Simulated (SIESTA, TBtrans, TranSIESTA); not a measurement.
# Ag chain with one bond drawn out by 0.3 Å: electron transport, first of a series, part 2 of 5

Aim: the trend of the conductance over a series that starts from Ag chain with one bond drawn out by 0.3 Å. The current runs along the third cell vector; the first and last atoms are layers of the leads.

SIESTA 5.4.2, TranSIESTA 5.4.2 and TBtrans 5.4.2; PBEsol, numerical atomic orbitals (DZP), PseudoDojo norm-conserving files converted to PSML; Green functions with half-infinite leads (the session's first sound run).

So far. Step 2 (Bulk run of the lead): SIESTA lists orbital radii in bohr. The longest on the lead's atoms, 6.83 bohr, is 3.61 Å, so two such orbitals overlap up to 7.23 Å; the nearest atoms of layers two apart are 10.64 Å apart. The projectors of the pseudopotentials let the Hamiltonian reach a little farther than the overlap. Step 3 (Self-consistent junction, 0 V, case stretch 0.3 Å): The open region is not held to a fixed charge; it ends 0.0077 electron under neutrality, which is small.

## 4. T(E) at 0 V, case stretch 0.3 Å

This step: PBEsol, numerical atomic orbitals (DZP), PseudoDojo norm-conserving files converted to PSML; open system by non-equilibrium Green functions (TBtrans 5.4.2).

With the Hamiltonian fixed, the transmission follows on an energy grid along the real axis; no further self-consistency is needed.

Input file TBT.fdf:

```
TS.Voltage 0 eV
%block TBT.k
  1 0 0 0.0
  0 1 0 0.0
  0 0 1 0.0
%endblock TBT.k
%block TBT.Contour.line
  from -2.0125 eV to 2.0125 eV
  delta 0.025 eV
  method mid-rule
%endblock TBT.Contour.line
TBT.T.Bulk true
TBT.DOS.Gf true
TBT.T.Eig 3
TBT.Elecs.Eta 0.0001 eV
TBT.DOS.A true
TBT.Current.Orb true
%include DEV.fdf
```

On the command line:

```bash
OMP_NUM_THREADS=1 mpirun -n 4 tbtrans TBT.fdf > s0.tbt0.out
```

Output:

```text
[set-up: chosen lines alone; mixer, timer, moment and ruler lines and repeats of a warning are left out throughout]
                           *  WELCOME TO TBtrans  *
reinit: Reading from file TBT.fdf
reinit: System Label: DEV
tbt: Number of transport k-points = 1
tbt: Electronic temperature (reference)             =  300.0000 K
tbt: No applied bias
tbt:           >> Electrodes <<
tbt: >> Left
tbt:   Chemical shift                               =    0.000000 eV
tbt:   Electronic temperature                       =  300.000000 K
tbt:   Electrode self-energy imaginary Eta          =  0.1000E-03 eV
tbt: >> Right
tbt:   Chemical shift                               =    0.000000 eV
tbt:   Electronic temperature                       =  300.000000 K
tbt:   Electrode self-energy imaginary Eta          =  0.1000E-03 eV
ts:              >> TBtrans contour <<
 Left principal cell is perfect!
 Right principal cell is perfect!
Region (4): [A]-device
  [ 4 -- 7 ]
  [ 1 -- 3 ]
  [ 4 -- 5 ]
  [ 8 -- 10 ]
  [ 6 -- 7 ]
Region (3): [TRI] device region
tbt: [memory] sum of electrode and sparse: 625.344 kB
tbt: Estimated file size of DEV.TBT.nc: 2.626 MB
[...]
Currents (ensure entire Fermi function window):
Left -> Right, V [V] / I [A]:  0.00000     V /  0.00000     A
Left -> Right, V [V] / P [W]:  0.00000     V /  0.00000     W
```

The job ended after 1.5 s (4 MPI ranks of Arm Neoverse V1, shared host; peak memory 0.18 GiB).

This step gave:

| Item | Value |
| --- | --- |
| transmission at the Fermi level | 0.9783 |
| open channels of the lead | 0.9996 |
| conductance | 0.9783 G₀ |
| thermopower | -0.1467 μV/K |

One spin; set to 0 where a lead has no channel. The transmission by energy, zero at the Fermi level:

energy (eV), transmission and a bar:
```
   -2.000       2.18 ##############################
   -1.800       2.18 ##############################
   -1.600       1.69 #######################
   -1.400       0.00 
   -1.200       0.00 
   -1.000       0.59 ########
   -0.800       0.87 ############
   -0.600       0.94 #############
   -0.400       0.96 #############
   -0.200       0.97 #############
    0.000       0.98 #############
    0.200       0.98 ##############
    0.400       0.98 ##############
    0.600       0.98 ##############
    0.800       0.99 ##############
    1.000       0.99 ##############
    1.200       0.99 ##############
    1.400       0.99 ##############
    1.600       0.99 ##############
    1.800       0.99 ##############
    2.000       0.99 ##############
```

Mulliken DOS an atom, one spin over height of the atomic layer and energy from the Fermi level.

Ten even steps from '_' (0.00 states/eV) to '@' (2.28 states/eV), each cell a mean:
```
________
________
________
________
________
________
________
________
________
________
________
__....__
__....__
........
..::::..
::::::::
--------
________
________
%%++++%%
@@####@@
********
```
Columns: height of the atomic layer (Å) from 9.31 to 17.6 (not evenly spaced); rows upwards: energy from the Fermi level (eV) from -2 to 2.

One spin. Table of open channels of the lead by energy, zero at the Fermi level:

```
energy (eV)  open channels of the lead
     -2.000                       3.00
     -1.900                       3.00
     -1.800                       3.00
     -1.700                       3.00
     -1.600                       2.99
     -1.500                      0.999
     -1.400                     1.1e-6
     -1.300                     8.9e-9
     -1.200                     7.5e-9
     -1.100                     2.6e-6
     -1.000                      0.998
     -0.900                      0.999
     -0.800                      0.999
     -0.700                      0.999
     -0.600                      0.999
     -0.500                      0.999
     -0.400                      1.000
     -0.300                      1.000
     -0.200                      1.000
     -0.100                      1.000
      0.000                      1.000
      0.100                      1.000
      0.200                      1.000
      0.300                      1.000
      0.400                      1.000
      0.500                      1.000
      0.600                      1.000
      0.700                      1.000
      0.800                      1.000
      0.900                      1.000
      1.000                      1.000
      1.100                      1.000
      1.200                      1.000
      1.300                      1.000
      1.400                      1.000
      1.500                      1.000
      1.600                      1.000
      1.700                      1.000
      1.800                      1.000
      1.900                      1.000
      2.000                      1.000
```

The density of states, device has structure finer than the step of the table below, so its rows give means over 0.2 eV, whole bins alone (the curve runs from -2 to 2 eV). Peaks (eV: height): -1.60: 11.6, -1.02: 3.96.

One spin; device region. The density of states, device by energy, zero at the Fermi level; means over each step:

energy (eV), density of states, device (states/eV) and a bar:
```
     -1.8        7.3 ##############################
     -1.6        7.3 ##############################
     -1.4        1.3 #####
     -1.2        0.0 
     -1.0        3.2 #############
     -0.8        2.3 #########
     -0.6        1.5 ######
     -0.4        1.1 #####
     -0.2        0.9 ####
      0.0        0.8 ###
      0.2        0.7 ###
      0.4        0.6 ###
      0.6        0.6 ##
      0.8        0.5 ##
      1.0        0.5 ##
      1.2        0.5 ##
      1.4        0.5 ##
      1.6        0.5 ##
      1.8        0.4 ##
```

Table of eigenchannel transmission by energy, zero at the Fermi level:

```csv
energy (eV),channel 1,channel 2,channel 3
-2.000,0.787,0.695,0.695
-1.900,0.777,0.703,0.703
-1.800,0.764,0.708,0.708
-1.700,0.747,0.694,0.694
-1.600,0.717,0.488,0.488
-1.500,0.632,7.6e-9,7.6e-9
-1.400,1.6e-7,3.6e-10,3.6e-10
-1.300,1.6e-9,5.3e-11,5.3e-11
-1.200,6.3e-10,4.1e-11,1.3e-11
-1.100,1.4e-7,1.6e-11,4.0e-12
-1.000,0.588,4.5e-12,2.2e-12
-0.900,0.793,2.1e-12,1.3e-12
-0.800,0.875,2.1e-12,4.1e-13
-0.700,0.916,2.1e-12,1.8e-13
-0.600,0.939,2.1e-12,1.0e-13
-0.500,0.953,2.1e-12,6.2e-14
-0.400,0.963,2.1e-12,4.1e-14
-0.300,0.969,2.1e-12,2.8e-14
-0.200,0.973,2.1e-12,2.0e-14
-0.100,0.976,2.1e-12,1.5e-14
0.000,0.978,2.1e-12,1.1e-14
0.100,0.980,2.0e-12,0
0.200,0.981,2.0e-12,0
0.300,0.982,2.0e-12,0
0.400,0.983,2.0e-12,0
0.500,0.984,2.0e-12,0
0.600,0.985,2.0e-12,0
0.700,0.985,2.0e-12,0
0.800,0.986,2.0e-12,0
0.900,0.987,2.0e-12,0
1.000,0.987,1.9e-12,0
1.100,0.988,1.9e-12,0
1.200,0.989,1.9e-12,0
1.300,0.989,1.9e-12,0
1.400,0.990,1.9e-12,0
1.500,0.991,1.9e-12,0
1.600,0.991,1.8e-12,0
1.700,0.992,1.8e-12,1.2e-14
1.800,0.993,1.8e-12,1.5e-14
1.900,0.994,1.8e-12,2.0e-14
2.000,0.995,1.8e-12,2.7e-14
```

The conductance is 0.978 G0. At the Fermi level one eigenchannel carries it, with T = 0.98. By hand: With G0 = 2e²/h = 77.48 µS, G = 0.978 × 77.48 µS = 75.8 µS, a resistance of 13.2 kΩ. The shot noise follows from the channels: F = ΣT(1 − T)/ΣT = 0.0212 / 0.978 = 0.022.

## 5. Self-consistent junction under bias, case stretch 0.3 Å

This step: PBEsol, numerical atomic orbitals (DZP), PseudoDojo norm-conserving files converted to PSML; open system by non-equilibrium Green functions (TranSIESTA 5.4.2).

The lower lead's level is set to +0.25 eV and the upper one's to -0.25 eV. The run starts from the density of the voltage before, since a large jump in bias often fails to converge.

Input file DEV.fdf:

```
SystemLabel DEV
NumberOfAtoms 10
NumberOfSpecies 1
%block ChemicalSpeciesLabel
  1 47 Ag
%endblock ChemicalSpeciesLabel
LatticeConstant 1.0 Ang
%block LatticeVectors
  9.000000 0.000000 0.000000
  0.000000 9.000000 0.000000
  0.000000 0.000000 26.900000
%endblock LatticeVectors
AtomicCoordinatesFormat Ang
%block AtomicCoordinatesAndAtomicSpecies
  4.500000 4.500000 1.330000 1
  4.500000 4.500000 3.990000 1
  4.500000 4.500000 6.650000 1
  4.500000 4.500000 9.310000 1
  4.500000 4.500000 11.970000 1
  4.500000 4.500000 14.930000 1
  4.500000 4.500000 17.590000 1
  4.500000 4.500000 20.250000 1
  4.500000 4.500000 22.910000 1
  4.500000 4.500000 25.570000 1
%endblock AtomicCoordinatesAndAtomicSpecies
XC.Functional GGA
XC.Authors PBEsol
PAO.BasisSize DZP
PAO.EnergyShift 0.01 Ry
PAO.SplitNorm 0.15
Mesh.Cutoff 300 Ry
ElectronicTemperature 300 K
Spin non-polarized
MaxSCFIterations 120
SCF.MustConverge true
SCF.DM.Tolerance 0.002
SCF.H.Tolerance 0.03 eV
TS.SCF.DM.Tolerance 0.0001
TS.SCF.H.Tolerance 3.675e-04 Ry
SCF.Mixer.Method Pulay
SCF.Mixer.Weight 0.1
SCF.Mixer.History 4
WriteMullikenPop 1
%block kgrid.MonkhorstPack
  1 0 0 0.0
  0 1 0 0.0
  0 0 6 0.0
%endblock kgrid.MonkhorstPack
%block TS.Elecs
  Left
  Right
%endblock TS.Elecs
%block TS.Elec.Left
  HS ELEC.TSHS
  DM-init bulk
  chemical-potential Left
  semi-inf-direction -A3
  electrode-position 1
  bulk true
  Eta 0.0001 eV
  Out-of-core true
  tbt.Out-of-core false
%endblock TS.Elec.Left
%block TS.Elec.Right
  HS ELEC.TSHS
  DM-init bulk
  chemical-potential Right
  semi-inf-direction +A3
  electrode-position end -1
  bulk true
  Eta 0.0001 eV
  Out-of-core true
  tbt.Out-of-core false
%endblock TS.Elec.Right
%block TS.ChemPots
  Left
  Right
%endblock TS.ChemPots
%block TS.ChemPot.Left
  mu V/2
  contour.eq
    begin
      C-Left
      T-Left
    end
%endblock TS.ChemPot.Left
%block TS.Contour.C-Left
  part circle
  from -110.0 eV + V/2 to -10 kT + V/2
  points 40
  method g-legendre
%endblock TS.Contour.C-Left
%block TS.Contour.T-Left
  part tail
  from prev to inf
  points 10
  method g-fermi
%endblock TS.Contour.T-Left
%block TS.ChemPot.Right
  mu -V/2
  contour.eq
    begin
      C-Right
      T-Right
    end
%endblock TS.ChemPot.Right
%block TS.Contour.C-Right
  part circle
  from -110.0 eV - V/2 to -10 kT - V/2
  points 40
  method g-legendre
%endblock TS.Contour.C-Right
%block TS.Contour.T-Right
  part tail
  from prev to inf
  points 10
  method g-fermi
%endblock TS.Contour.T-Right
TS.Elecs.Neglect.Principal true
TS.Contours.Eq.Pole 2.5 eV
%block TS.Contours.nEq
  neq
%endblock TS.Contours.nEq
%block TS.Contour.nEq.neq
  part line
  from -|V|/2 - 5 kT to |V|/2 + 5 kT
  delta 0.02 eV
  method mid-rule
%endblock TS.Contour.nEq.neq
SaveElectrostaticPotential true
DM.UseSaveDM true
SolutionMethod transiesta
TS.Voltage 0.5 eV
TS.SCF.dQ.Converge false
TS.Contours.nEq.Eta 0.005 eV
```

On the command line:

```bash
OMP_NUM_THREADS=1 mpirun -n 4 siesta DEV.fdf > s0.scf0.5.out
```

Output:

```text
[set-up: chosen lines alone; mixer, timer, moment and ruler lines and repeats of a warning are left out throughout]
                           *  WELCOME TO SIESTA  *
reinit: Reading from file DEV.fdf
reinit: System Label: DEV
Semicore shell(s) with  8 electrons included in the valence for Ag
# WARNING: This information might be incomplete!
siesta: System type = chain
initatomlists: Number of atoms, orbitals, and projectors:     10   190   180
redata: Spin configuration                          = none
redata: Mesh Cutoff                                 =   300.0000 Ry
redata: Max. number of SCF Iter                     =      120
Total number of electrons:   190.000000
siesta: k-grid: Number of k-points = 4
ts: Voltage                                         =    0.5000 Volts
ts: Electronic temperature                          =  300.000000 K
ts: Solution method                                 =    BTD
ts:           >> Electrodes <<
ts: >> Left
ts:   Semi-infinite direction for electrode         = negative wrt. E3
ts:   Chemical shift                                =    0.250000 eV
ts:   Electronic temperature                        =  300.000000 K
ts:   Bulk H, S in electrode region                 =    T
ts: >> Right
ts:   Semi-infinite direction for electrode         = positive wrt. E3
ts:   Chemical shift                                =   -0.250000 eV
ts:   Electronic temperature                        =  300.000000 K
ts:   Bulk H, S in electrode region                 =    T
ts:            >> Residual contour <<
ts:    Number of poles                              =   16
ts:    Number of poles                              =   16
ts:          >> Equilibrium contour <<
ts:         >> non-Equilibrium contour <<
 Left principal cell is perfect!
 Right principal cell is perfect!
Attempting to read DM, EDM from TSDE file... Succeeded...
                     *  WELCOME TO TRANSIESTA  *
InitMesh: MESH = 96 x 96 x 288 = 2654208
InitMesh: Mesh cutoff (required, used) =   300.000   314.456 Ry
[...]
transiesta: Charge distribution, target =    190.00000
Total charge                  [Q]  :    189.99228
Device                        [D]  :     75.64499
Left                          [E1] :    56.63947
Left                 / device [C1] :     0.35390
Right                         [E2] :    56.63947
Right                / device [C2] :     0.35390
Other                         [O]  :      0.36053
Excess charge                [dQ]  : -7.72122E-03
ts-q:         D        E1        C1        E2        C2         dQ
ts-q:    75.614    56.639     0.354    56.639     0.336 -0.560E-01
[...]
iscf     Eharris(eV)        E_KS(eV)     FreeEng(eV)     dDmax    Ef(eV) dHmax(eV)
ts-scf:    1   -50463.592298   -50463.925038   -50463.925038  0.107788 -4.316025  0.311023
ts-q:    75.652    56.639     0.355    56.639     0.343 -0.100E-01
ts-scf:    2   -50464.469565   -50464.195908   -50464.195908  0.013381 -4.316025  0.110065
ts-q:    75.648    56.639     0.354    56.639     0.345 -0.143E-01
ts-scf:    3   -50464.157771   -50464.177041   -50464.177041  0.002715 -4.316025  0.083251
ts-q:    75.647    56.639     0.351    56.639     0.349 -0.133E-01
ts-scf:    4   -50464.209440   -50464.193145   -50464.193145  0.003506 -4.316025  0.021035
ts-q:    75.647    56.639     0.351    56.639     0.349 -0.132E-01
ts-scf:    5   -50464.190805   -50464.191978   -50464.191978  0.000941 -4.316025  0.013347
ts-q:    75.647    56.639     0.351    56.639     0.349 -0.135E-01
ts-scf:    6   -50464.184236   -50464.188125   -50464.188125  0.001211 -4.316025  0.006279
ts-q:    75.647    56.639     0.351    56.639     0.349 -0.134E-01
ts-scf:    7   -50464.188659   -50464.188383   -50464.188383  0.000296 -4.316025  0.003074
ts-q:    75.647    56.639     0.351    56.639     0.349 -0.134E-01
ts-scf:    8   -50464.187732   -50464.188061   -50464.188061  0.000343 -4.316025  0.001756
ts-q:    75.647    56.639     0.351    56.639     0.349 -0.133E-01
ts-scf:    9   -50464.186946   -50464.187506   -50464.187506  0.000341 -4.316025  0.000729
ts-q:    75.647    56.639     0.351    56.639     0.349 -0.134E-01
ts-scf:   10   -50464.186483   -50464.186996   -50464.186996  0.000057 -4.316025  0.000520
SCF Convergence by DM+H criterion
max |DM_out - DM_in|         :     0.0000569550
max |H_out - H_in|      (eV) :     0.0005199582
     Q(TS) - Q(dev)          :    -0.0133620916
SCF cycle converged after 10 iterations
[...]
siesta: E_KS(eV) =           -42110.4694
[...]
Max    0.410123    constrained
[...]
Max    0.410123    constrained
[...]
transiesta: Charge distribution, target =    190.00000
Total charge                  [Q]  :    189.98664
Device                        [D]  :     75.64713
Left                          [E1] :    56.63947
Left                 / device [C1] :     0.35067
Right                         [E2] :    56.63947
Right                / device [C2] :     0.34936
Other                         [O]  :      0.36053
Excess charge                [dQ]  : -1.33621E-02
[...]
siesta: Final energy (eV):
siesta:  Band Struct. =   -6058.174589
siesta:       Kinetic =   14517.920169
siesta:       Hartree =   31146.684373
siesta:         Edftu =       0.000000
siesta:       Eso     =       0.000000
siesta:    Ext. field =       0.000000
siesta:         Exch. =   -5891.575336
siesta:         Corr. =    -367.105163
siesta:     Bulk bias =       0.000000
siesta:   Exch.-corr. =   -6258.680500
siesta:  Ion-electron =  -77609.409965
siesta:       Ion-ion =   -3906.983458
siesta:       Ekinion =       0.000000
siesta: D3 dispersion =       0.000000
siesta:         Total =  -42110.469381
ts:         E-dN  =      -0.037886
ts:     Band Stru =   -2422.821957
ts:       Kinetic =    5809.585740
ts:      Ion-elec =  -77254.793152
ts:         Total =  -50464.186996
siesta:         Fermi =      -4.316025
siesta: Atomic forces (eV/Ang):
siesta:      1    0.000000    0.000000   -0.092901
siesta:      2    0.000000    0.000000    0.104166
siesta:      3   -0.000000   -0.000000    0.305281
siesta:      4   -0.000000    0.000000   -0.321666
siesta:      5    0.000000    0.000000    0.248421
siesta:      6   -0.000000   -0.000000   -0.263343
siesta:      7    0.000000    0.000000   -0.410123
siesta:      8    0.000000    0.000000    0.323515
siesta:      9   -0.000000    0.000000    0.119035
siesta:     10   -0.000000    0.000000   -0.121204
siesta: ----------------------------------------
siesta:    Tot    0.000000    0.000000   -0.108820
[...]
WARNING: BASIS_ENTHALPY and BASIS_HARRIS_ENTHALPY files are deprecated. They will be removed in future releases.
[...]
Mulliken Atomic Populations:
Atom #   charge [q] valence [e]  Species
     1     0.000000   19.000000  Ag
     2    -0.000428   19.000428  Ag
     3     0.005354   18.994646  Ag
     4    -0.012312   19.012312  Ag
     5     0.013201   18.986799  Ag
     6     0.023518   18.976482  Ag
     7    -0.021555   19.021555  Ag
     8     0.005131   18.994869  Ag
     9     0.000454   18.999546  Ag
    10    -0.000000   19.000000  Ag
--------------------
 Total     0.013362
[...]
dhscf: Vacuum level (max, mean) =    0.299236    0.021800 eV
[...]
Job completed
Job completed
```

Elapsed: 10 s, on 4 MPI ranks; peak memory 0.96 GiB.

Numbers from this step:

```
excess charge of the open region : -0.0134 e
```

Electrostatic, mean over the points within 1.5 Å of the atoms' projections. Potential energy less that at 0 V, bias 0.5 V against z:

```csv
z (Å),"potential energy less that at 0 V, bias 0.5 V (eV)"
0,0.250
1,0.234
2,0.218
3,0.202
4,0.186
5,0.173
6,0.165
7,0.167
8,0.114
9,0.0349
10,0.0142
11,0.0123
12,-0.00508
13,-0.0198
14,-0.0416
15,-0.0500
16,-0.0300
17,-0.0375
18,-0.0837
19,-0.158
20,-0.203
21,-0.191
22,-0.190
23,-0.198
24,-0.210
25,-0.223
26,-0.238
```

The open region is not held to a fixed charge; it ends 0.013 electron under neutrality, which is small. Over a third of the bias falls in the electrode layers or within 2 Å of them; a longer scattering region was not tried.

(Continued in part 3 of 5.)

[Logs are printed without paths, hosts, clocks, repeated set-up lines and the standing remarks that a program may print on its own settings, such as how far it seeks lower states.]

[Hosts, paths, dates, database ids (printed as entryN), source tags and the programs' standing remarks are cut or masked in the printed files.]

[The hand estimate by Mott's formula is printed only where it lies within 25 % of the full integral.]
